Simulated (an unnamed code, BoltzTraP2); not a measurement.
**Carriers in CdSiN2 (invented, alpha-NaFeO2 type)**

Aim: where do the bands of CdSiN2 (invented, alpha-NaFeO2 type) have their extrema, how heavy are electrons and holes, and what Seebeck coefficient follows?

Method: DFT PBE, scalar-relativistic, plane waves, PAW, in the unnamed code.

Most raw output is cut from this account.

## Step 1: Starting point

The structure is trigonal, space group R-3m (No. 166). Conventional cell: a = 3.019 Å, b = 3.019 Å, c = 14.792 Å, α = 90.00°, β = 90.00°, γ = 120.00°. Nearest to Cd lie 6 N at 2.13 Å. Nearest to Si lie 6 N at 2.13 Å. Nearest to N lie 3 Cd at 2.13 Å and 3 Si at 2.13 Å. Farther neighbours and most contacts between anions are not listed.

As a file:

```cif
data_structure
_symmetry_space_group_name_H-M 'P 1'
_symmetry_Int_Tables_number 1
_cell_length_a 5.2297
_cell_length_b 5.2297
_cell_length_c 5.2297
_cell_angle_alpha 33.557
_cell_angle_beta 33.557
_cell_angle_gamma 33.557
_cell_volume 38.93
loop_
_atom_site_label
_atom_site_type_symbol
_atom_site_fract_x
_atom_site_fract_y
_atom_site_fract_z
_atom_site_occupancy
Cd1 Cd 0.00000 0.00000 0.00000 1
Si2 Si 0.50000 0.50000 0.50000 1
N3 N 0.25000 0.25000 0.25000 1
N4 N 0.75000 0.75000 0.75000 1
```

## Step 2: A first look on a coarse mesh

A cheap first run: it tells metal from semiconductor and sets the mesh and the occupations of what follows.

input.yaml

```yaml
crystal:
  lattice:
    - [1.509673, 0.87161, 4.930571]
    - [-1.509673, 0.87161, 4.930571]
    - [0.0, -1.74322, 4.930571]
  atoms:
    - { symbol: Cd, position: [1.0, 0.0, 0.0] }
    - { symbol: Si, position: [0.5, 0.5, 0.5] }
    - { symbol: "N", position: [0.25, 0.25, 0.25] }
    - { symbol: "N", position: [0.75, 0.75, 0.75] }
kpoints:
  mp_grid: { grid: [9, 9, 9] }
hamiltonian:
  xc: pbe
scf:
  occupations: { method: gaussian, width: 0.1 }
output:
  forces: true
  stress: true
  eigenvalues: true
```

Command:

```bash
$ dft run input.yaml --threads 2 --pin off --max-ram 5120MiB --backend cpu --events-out ev --progress --plain --runs-dir out
```

Run time: 1.7 s. Hardware: 2 threads of Arm Neoverse V2, shared host; peak memory 0.34 GiB.

Numbers from this step:

| Quantity | Value |
| --- | --- |
| free energy | -9655.6072 eV |
| pressure | 25.37 GPa |
| energy per atom | -2413.9018 eV |
| volume per atom | 9.732 Å³ |
| VBM k | 0.1111, -0.3333, -0.2222 |
| CBM k | 0.1111, -0.4444, -0.4444 |
| gap on the ground-state mesh | 0.5851 eV |
| direct gap on the ground-state mesh | 0.8098 eV |

Force by atom:

| atom | x (eV/Å) | y (eV/Å) | z (eV/Å) | size |
| --- | --- | --- | --- | --- |
| Cd1 | 0.00 | 0.00 | 0.00 | 0.00 |
| Si2 | 0.00 | 0.00 | 0.00 | 0.00 |
| N3 | 0.00 | 0.00 | -6.99 | 6.99 |
| N4 | 0.00 | 0.00 | 6.99 | 6.99 |

The cell starts compressed (25.4 GPa), and the mesh shows a gap of 0.59 eV.

## Step 3: Rough relaxation

The start is far from rest, so a rough relaxation on the coarse mesh comes first.

input.yaml: that of step 2 with these lines changed.

```diff
@@ -20 +20,6 @@
   eigenvalues: true
+relax:
+  adjacent_minimum: "off"
+  f_tol: 0.05
+  max_steps: 80
+  cell: { stress_tol: 0.5 }
```

The job ended after 21 s (2 threads; peak memory 0.38 GiB).

Step by step:

| step | energy less that of the first step (eV) | largest force component (eV/Å) | pressure (GPa) | volume (Å³) |
| --- | --- | --- | --- | --- |
| 1 | 0.0000 | 6.9945 | 25.37 | 38.93 |
| 2 | -2.0739 | 2.7398 | -1.36 | 41.26 |
| 3 | -2.8020 | 0.8455 | 11.09 | 39.13 |
| 4 | -2.9129 | 0.3366 | -1.90 | 41.04 |
| 5 | -2.9200 | 0.0062 | 0.20 | 40.75 |
| 6* | -2.9459 | 0.0033 | 0.94 | 40.75 |
| 7 | -2.9462 | 0.0062 | -0.02 | 40.96 |
| 8* | -2.9468 | 0.0061 | -0.02 | 40.96 |
| 9 | -2.9471 | 0.0106 | 0.07 | 40.94 |
| 10* | -2.9470 | 0.0106 | 0.07 | 40.94 |

Relaxation steps marked * repeat the geometry before them on a plane-wave basis chosen anew for their cell, so energy and pressure can jump there.

Forces are held to the 12 operations that the run works with; a distortion that breaks them can't arise in this run.

| cell as run | before | after | change |
| --- | --- | --- | --- |
| a (Å) | 5.230 | 5.791 | +10.7 % |
| b (Å) | 5.230 | 5.791 | +10.7 % |
| c (Å) | 5.230 | 5.791 | +10.7 % |
| α (°) | 33.56 | 29.22 | -12.9 % |
| β (°) | 33.56 | 29.22 | -12.9 % |
| γ (°) | 33.56 | 29.22 | -12.9 % |
| volume (Å³/atom) | 9.73 | 10.24 | +5.2 % |

The atoms that moved most (Å, as changes of fractional coordinates times the final cell):

| atom | dx | dy | dz | length |
| --- | --- | --- | --- | --- |
| N3 | 0.000 | 0.000 | -0.406 | 0.406 |
| N4 | 0.000 | 0.000 | 0.406 | 0.406 |

The relaxed structure:

```cif
data_structure
_symmetry_space_group_name_H-M 'P 1'
_symmetry_Int_Tables_number 1
_cell_length_a 5.7908
_cell_length_b 5.7908
_cell_length_c 5.7908
_cell_angle_alpha 29.219
_cell_angle_beta 29.219
_cell_angle_gamma 29.219
_cell_volume 40.94
loop_
_atom_site_label
_atom_site_type_symbol
_atom_site_fract_x
_atom_site_fract_y
_atom_site_fract_z
_atom_site_occupancy
Cd1 Cd 0.00000 0.00000 0.00000 1
Si2 Si 0.50000 0.50000 0.50000 1
N3 N 0.22560 0.22560 0.22560 1
N4 N 0.77440 0.77440 0.77440 1
```

This step gave:

```
free energy                         : -9658.5542 eV
pressure                            : 0.06564 GPa
energy per atom                     : -2414.6385 eV
volume per atom                     : 10.24 Å³
VBM k                               : 0, 0.2222, -0.2222
CBM k                               : 0, 0, 0
gap on the ground-state mesh        : 1.020 eV
direct gap on the ground-state mesh : 1.697 eV
```

The relaxation ends with a largest force component of 0.011 eV/Å and a pressure of 0.07 GPa.

## Step 4: Relaxing the structure

Band edges move by tens of meV for each per cent of volume, so cell and ions are relaxed before anything is read from the bands.

input.yaml

```yaml
crystal:
  lattice:
    - [1.460602475, 0.8432792321, 5.5397962235]
    - [-1.460602475, 0.8432792321, 5.5397962235]
    - [0.0, -1.6865584643, 5.5397962235]
  atoms:
    - { symbol: Cd, position: [1.0, 0.0, 0.0] }
    - { symbol: Si, position: [0.5, 0.5, 0.5] }
    - { symbol: "N", position: [0.225597935, 0.225597935, 0.225597935] }
    - { symbol: "N", position: [0.774402065, 0.774402065, 0.774402065] }
kpoints:
  mp_grid: { grid: [12, 12, 12] }
hamiltonian:
  xc: pbe
scf:
  occupations: { method: gaussian, width: 0.02 }
output:
  forces: true
  stress: true
  eigenvalues: true
  write_density: true
  write_potential: true
  elf: true
  volumetric_format: npy
relax:
  adjacent_minimum: "off"
  f_tol: 0.005
  max_steps: 80
  cell: { stress_tol: 0.05 }
```

Run time: 14 s. Hardware: 2 threads; peak memory 0.44 GiB.

Little changed from the start: no atom moved by 0.005 Å and no cell edge by 0.1 %.

This step gave:

* free energy: -9658.5547 eV
* pressure: -0.01817 GPa
* energy per atom: -2414.6387 eV
* VBM k: 0.08333, 0.25, -0.1667
* gap on the ground-state mesh: 1.013 eV
* direct gap on the ground-state mesh: 1.690 eV

Valence density in the ac plane of the cell as run, not the conventional one, at fractional y = 0.000, with atoms of Cd within 0.2 Å of it. It is the smooth field of the valence electrons, not physical close to the nuclei.

Values in e/Å³, 16 rows by 16 columns, each cell a mean:
```
21 18  6  1  0  0  0  0  0  0  0  0  0  0  2  9
 9 16 12  4  1  0  0  1  1  0  0  0  0  0  0  2
 2  6  9  6  2  0  0  1  1  1  1  0  0  0  0  0
 0  1  3  4  2  1  0  0  1  1  1  1  0  0  0  0
 0  0  1  1  1  1  0  0  1  1  2  1  1  0  0  0
 0  0  0  0  1  1  0  0  0  1  1  2  1  1  0  0
 0  0  0  0  0  0  0  0  0  0  1  1  1  1  0  0
 0  1  1  1  0  0  0  0  0  0  0  1  1  1  1  0
 0  0  1  1  1  1  0  0  0  0  0  0  0  1  1  0
 0  0  1  1  2  1  1  0  0  0  0  0  0  0  0  0
 0  0  0  1  1  2  1  1  0  0  1  1  1  0  0  0
 0  0  0  0  1  1  2  1  0  0  1  1  2  2  1  0
 0  0  0  0  0  1  1  1  1  0  0  1  4  6  4  1
 1  0  0  0  0  0  1  1  1  0  0  1  3  9 12  6
 8  2  0  0  0  0  0  0  1  0  0  0  1  6 16 18
21  8  1  0  0  0  0  0  0  0  0  0  0  2  9 21
```
Columns run along a (5.8 Å), rows up along c (5.8 Å). Atoms in or near the plane, at fractional coordinates: Cd at (0.00, 0.00).

ELF in the ac plane of the cell as run, not the conventional one, at fractional y = 0.000, with atoms of Cd within 0.2 Å of it. It is the smooth field of the valence electrons, not physical close to the nuclei.

Ten even steps from '0' (0.06) to '9' (0.83), each cell a mean:
```
9952035531110036
6874115774100003
3565313798520000
0245421599962000
1112321279996201
3421111138999511
4664111114899841
2688621011379973
2489973101125775
2159997311111355
2126999721122113
1002799961134310
0000269984125542
2000025886214675
6200011466412589
9620122224310369
```
Columns run along a (5.8 Å), rows up along c (5.8 Å). Atoms in or near the plane, at fractional coordinates: Cd at (0.00, 0.00).

Electrostatic potential energy in the ac plane of the cell as run, not the conventional one, at fractional y = 0.000, with atoms of Cd within 0.2 Å of it. With pseudopotentials it is smooth inside the atoms' cores, unlike the true potential.

Ten even steps from '0' (-15 eV) to '9' (17 eV), each cell a mean:
```
0015999999999840
1002699989999984
4101379967899998
8521258974589999
9964347995148999
9998667898415899
9999988899854799
9988999889997689
9985699988899999
9986258998778999
9998415998645799
9999842699632369
8999986589841125
4899998889962001
1489999999995100
0148999999998410
```
Columns run along a (5.8 Å; values clipped at the 3rd and 97th percentile), rows up along c (5.8 Å). Atoms in or near the plane, at fractional coordinates: Cd at (0.00, 0.00).

## Step 5: Tight relaxation

The runs that follow take small differences, which need a base closer to rest than an ordinary relaxation gives.

input.yaml

```yaml
crystal:
  lattice:
    - [1.4608161969, 0.8434026245, 5.5414940613]
    - [-1.4608161969, 0.8434026245, 5.5414940613]
    - [0.0, -1.6868052491, 5.5414940613]
  atoms:
    - { symbol: Cd, position: [1.0, 0.0, 0.0] }
    - { symbol: Si, position: [0.5, 0.5, 0.5] }
    - { symbol: "N", position: [0.2255561816, 0.2255561816, 0.2255561816] }
    - { symbol: "N", position: [0.7744438184, 0.7744438184, 0.7744438184] }
kpoints:
  mp_grid: { grid: [12, 12, 12] }
hamiltonian:
  xc: pbe
scf:
  occupations: { method: fixed }
output:
  forces: true
  stress: true
  eigenvalues: true
relax:
  adjacent_minimum: "off"
  f_tol: 0.001
  max_steps: 60
  cell: { stress_tol: 0.01 }
```

Run time: 12 s. Hardware: 2 threads; peak memory 0.43 GiB; 24 s of CPU time.

Little changed from the start: no atom moved by 0.005 Å and no cell edge by 0.1 %.

Numbers from this step:

| Quantity | Value |
| --- | --- |
| pressure | -0.004081 GPa |
| direct gap on the ground-state mesh | 1.691 eV |

## Step 6: Band mesh and path

A mesh of 18×18×18 points at fixed density shows where the extrema lie and feeds the interpolation.

input.yaml

```yaml
crystal:
  lattice:
    - [1.4607639066, 0.8433724347, 5.5414494718]
    - [-1.4607639066, 0.8433724347, 5.5414494718]
    - [0.0, -1.6867448694, 5.5414494718]
  atoms:
    - { symbol: Cd, position: [1.0, 0.0, 0.0] }
    - { symbol: Si, position: [0.5, 0.5, 0.5] }
    - { symbol: "N", position: [0.2255594622, 0.2255594622, 0.2255594622] }
    - { symbol: "N", position: [0.7744405378, 0.7744405378, 0.7744405378] }
kpoints:
  mp_grid: { grid: [12, 12, 12] }
  band_path:
    path:
      - [[0.0, 0.0, 0.0], [0.5, 0.5, 0.5], [0.81789143, 0.18210857, 0.5]]
      - [[0.5, -0.18210857, 0.18210857], [0.5, 0.0, 0.0], [0.0, 0.0, 0.0], [0.34105428, -0.34105428, 0.0]]
      - [[0.65894572, 0.0, 0.34105428], [0.5, 0.0, 0.5], [0.0, 0.0, 0.0]]
    npoints: 8
hamiltonian:
  xc: pbe
scf:
  occupations: { method: gaussian, width: 0.01 }
  n_extra_bands: 10
output:
  eigenvalues: true
  boltztrap: { nscf_kmesh: [18, 18, 18] }
checkpoint:
  read: start.run
  write: ck
  compress: false
  write_wavefunctions: false
  write_every: 100000
```

Elapsed: 15 s, on 2 threads; peak memory 0.51 GiB.

The electronic bands at the labelled points (eV, zero at the Fermi level of the run; v1 is the highest filled band, c1 the lowest empty one):

| point | v4 | v3 | v2 | v1 | c1 | c2 | c3 |
| --- | --- | --- | --- | --- | --- | --- | --- |
| Γ | -1.73 | -1.73 | -1.18 | -1.18 | 0.51 | 4.97 | 6.22 |
| halfway | -1.84 | -1.84 | -1.09 | -1.09 | 1.87 | 4.90 | 5.84 |
| T | -1.93 | -1.93 | -1.01 | -1.01 | 3.16 | 4.32 | 5.66 |
| halfway | -4.10 | -2.81 | -2.37 | -1.88 | 2.17 | 6.05 | 7.88 |
| H2 | -5.57 | -4.36 | -1.78 | -1.77 | 3.67 | 4.34 | 5.46 |
| jump to H0 | -5.57 | -4.36 | -1.78 | -1.77 | 3.67 | 4.34 | 5.46 |
| halfway | -5.42 | -3.73 | -2.38 | -2.08 | 3.80 | 4.40 | 5.92 |
| L | -3.70 | -3.58 | -2.86 | -1.65 | 3.01 | 3.85 | 4.49 |
| halfway | -4.06 | -3.00 | -1.20 | -1.08 | 1.85 | 5.38 | 7.07 |
| Γ | -1.73 | -1.73 | -1.18 | -1.18 | 0.51 | 4.97 | 6.22 |
| halfway | -5.60 | -3.04 | -2.25 | -0.52 | 2.13 | 6.18 | 7.36 |
| S0 | -5.59 | -4.41 | -1.80 | -1.78 | 3.69 | 4.85 | 5.06 |
| jump to S2 | -5.59 | -4.41 | -1.80 | -1.78 | 3.69 | 4.85 | 5.06 |
| halfway | -5.08 | -3.11 | -2.36 | -0.92 | 2.41 | 3.15 | 6.72 |
| F | -4.09 | -3.52 | -1.13 | -1.06 | 1.70 | 2.21 | 5.73 |
| halfway | -3.81 | -3.13 | -1.22 | -1.05 | 1.59 | 5.24 | 7.71 |
| Γ | -1.73 | -1.73 | -1.18 | -1.18 | 0.51 | 4.97 | 6.22 |

On this path the gap is indirect, 0.99 eV, with the valence top between Γ and S0 and the conduction bottom at Γ. The least direct gap is 1.69 eV.

## Step 7: Locating the extrema

An extremum need not lie on a mesh point. Small steps around each candidate give slope and curvature, and a Newton step moves towards the true extremum.

input.yaml, the sections that differ from step 6:

```yaml
kpoints:
  mp_grid: { grid: [12, 12, 12] }
output:
  eigenvalues: true
  eigenstates:
    kpoints:
      - [0.0, 0.388888889, 0.388888889]
      - [0.016222181, 0.372666707, 0.388888889]
      - [0.009365881, 0.39825477, 0.370157127]
      - [0.061539307, 0.450428196, 0.450428196]
      - [0.018093492, 0.384040752, 0.375643533]
      - [0.004848137, 0.370795397, 0.402134245]
      - [0.054985676, 0.420932936, 0.43240375]
      - [-0.032044047, 0.333903213, 0.345374028]
      [... 49 more points cut here ...]
# crystal, hamiltonian, scf, checkpoint: as in step 6
```

Elapsed: 5.8 s, on 2 threads; peak memory 0.42 GiB; 11 s of CPU time.

## Step 8: Locating the extrema

input.yaml, the sections that differ from step 7:

```yaml
output:
  eigenvalues: true
  eigenstates:
    kpoints:
      - [-0.009564586, 0.381973814, 0.381973814]
      - [-0.004157193, 0.37656642, 0.381973814]
      - [-0.006442626, 0.385095774, 0.375729893]
      - [0.010948516, 0.402486916, 0.402486916]
      - [-0.003533422, 0.380357768, 0.377558695]
      - [-0.007948541, 0.375942649, 0.386388932]
      - [0.008763972, 0.392655163, 0.396478767]
      - [-0.020245935, 0.363645255, 0.36746886]
      [... 49 more points cut here ...]
# crystal, kpoints, hamiltonian, scf, checkpoint: as in step 7
```

Wall time 5.6 s (2 threads); peak memory 0.42 GiB.

## Step 9: Effective masses

The curvature is taken from levels at small steps around each extremum, in 13 directions and at two step lengths.

input.yaml, the sections that differ from step 8:

```yaml
output:
  eigenvalues: true
  eigenstates:
    kpoints:
      - [0.0, 0.0, 0.0]
      - [0.001859902, -0.001859902, 0.0]
      - [0.001073815, 0.001073815, -0.00214763]
      - [0.007055593, 0.007055593, 0.007055593]
      - [0.002074452, -0.000555848, -0.001518604]
      - [0.000555848, -0.002074452, 0.001518604]
      - [0.006304207, 0.003673908, 0.004989057]
      - [-0.003673908, -0.006304207, -0.004989057]
      [... 204 more points cut here ...]
# crystal, kpoints, hamiltonian, scf, checkpoint: as in step 8
```

Run time: 8.1 s. Hardware: 2 threads; peak memory 0.42 GiB.

This step gave:

- gap: 0.9751 eV
- least direct gap at the extrema: 1.691 eV

Principal masses from central differences at 0.008 and 0.03 1/Å; none where several bands meet, where no mass tensor could be fitted or where the gap at the point is too small for a parabola. Band extrema:

| band | point | k1 | k2 | k3 | valleys in the zone | degeneracy | E - E_VBM (eV) | direct gap there (eV) | m1 (m_e) | m2 (m_e) | m3 (m_e) | DOS mass of one valley (m_e) | conductivity mass (m_e) | non-parabolicity (1/eV) |
| --- | --- | --- | --- | --- | --- | --- | --- | --- | --- | --- | --- | --- | --- | --- |
| conduction | Γ | 0 | 0 | 0 | 1 | 1 | 0.9751 | 1.691 | 0.126 | 0.265 | 0.265 | 0.207 | 0.194 | - |
| conduction | (-0.01,0.38,0.38) | -0.0116 | 0.381 | 0.381 | 6 | 1 | 1.739 | 2.34 | 0.344 | 0.402 | 0.702 | 0.46 | 0.44 | - |
| valence | Γ-S_0 0.58 | 1.00e-4 | 0.1996 | -0.1994 | 6 | 1 | 0 | 2.899 | 0.326 | 1.01 | 1.49 | 0.789 | 0.635 | - |
| valence | (-0.61,-0.44,-0.44) | 0.3934 | -0.445 | -0.445 | 6 | 1 | -0.3948 | 3.588 | 0.337 | 1.76 | 4.5 | 1.39 | 0.798 | - |

Cartesian directions of the cell. Directional masses, by row:

| band | point | branch from the edge | offset from the edge (eV) | m along 100 (m_e) | m along 010 (m_e) | m along 001 (m_e) | m along 110 (m_e) | m along 101 (m_e) | m along 011 (m_e) | m along 111 (m_e) |
| --- | --- | --- | --- | --- | --- | --- | --- | --- | --- | --- |
| conduction | Γ | 1 | 0 | 0.265 | 0.265 | 0.126 | 0.265 | 0.171 | 0.171 | 0.194 |
| conduction | (-0.01,0.38,0.38) | 1 | 0 | 0.513 | 0.431 | 0.388 | 0.552 | 0.358 | 0.363 | 0.38 |
| valence | Γ-S_0 0.58 | 1 | 0 | 0.862 | 0.956 | 0.397 | 0.833 | 1.03 | 0.781 | 1.38 |
| valence | (-0.61,-0.44,-0.44) | 1 | 0 | 0.942 | 0.428 | 2.76 | 1.67 | 1.77 | 0.793 | 2.73 |

The refined gap is 0.975 eV, 38 meV under the value on the ground-state mesh, which misses an extremum.

[end of part 1 of 2]

[Launcher and loader lines and one remark on files are left out of these logs.]

[Logs are printed without paths, hosts, clocks, repeated set-up lines and the standing remarks that a program may print on its own settings, such as how far it seeks lower states.]

[Hosts, paths, dates, database ids (printed as entryN), source tags and the programs' standing remarks are cut or masked in the printed files.]
